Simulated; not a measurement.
# Calculated records

**YAl2Pd, from a guessed structure to a relaxed one**

Symmetry: Cmmm, No. 65, orthorhombic system. The conventional cell has a = 4.331 Å, b = 18.491 Å, c = 4.021 Å, α = 90.00°, β = 90.00°, γ = 90.00°. Nearest to Pd lie 5 Al at 2.47 to 2.62 Å and 1 Pd at 2.93 Å and 4 Y at 3.19 Å. Nearest to Y lie 4 Pd at 3.19 Å and 10 Al at 3.21 to 3.44 Å. Al has 4 Pd at 2.62 Å and 4 Al at 2.95 Å and 4 Y at 3.34 Å nearest. Al has 4 Pd at 2.49 Å and 4 Al at 2.95 Å and 4 Y at 3.44 Å nearest. Al has 1 Pd at 2.47 Å and 2 Al at 2.57 Å and 6 Y at 3.21 to 3.32 Å nearest. Farther neighbours are not listed.

* method: DFT, PBE, plane-wave PAW, files of the set soft_1, scalar-relativistic, no spin, cell and ions relaxed at zero pressure; PAW set soft_1 (and 1 further level or step)
* program: unnamed code
* settings of one run: cutoff 420 eV, 7×7×7 k-mesh, Fermi-Dirac occupations, smearing width 0.05 eV, PAW set soft 1
* cost: 2 runs, 36 s in all on 4 threads of INTEL XEON PLATINUM 8581C at 2.30GHz (Emerald Rapids), shared host (the runs of this entry)
* notes: Bands cross the Fermi level, so it is a metal or semimetal at this level. The runs have no spin, and magnetism wasn’t tested.
* space group, relaxed: Cmmm
* conventional cell: a = 4.331, b = 18.491, c = 4.021 Å; α = 90.0°, β = 90.0°, γ = 90.0°
* volume per atom: 20.12 Å³ (guess 19.27)

YAl2Pd relaxes to Cmmm with a = 4.331, b = 18.491 and c = 4.021 Å. The guessed volume was 4 % too small.

[Hosts, paths, dates, database ids (printed as entryN), source tags and the programs' standing remarks are cut or masked in the printed files.]
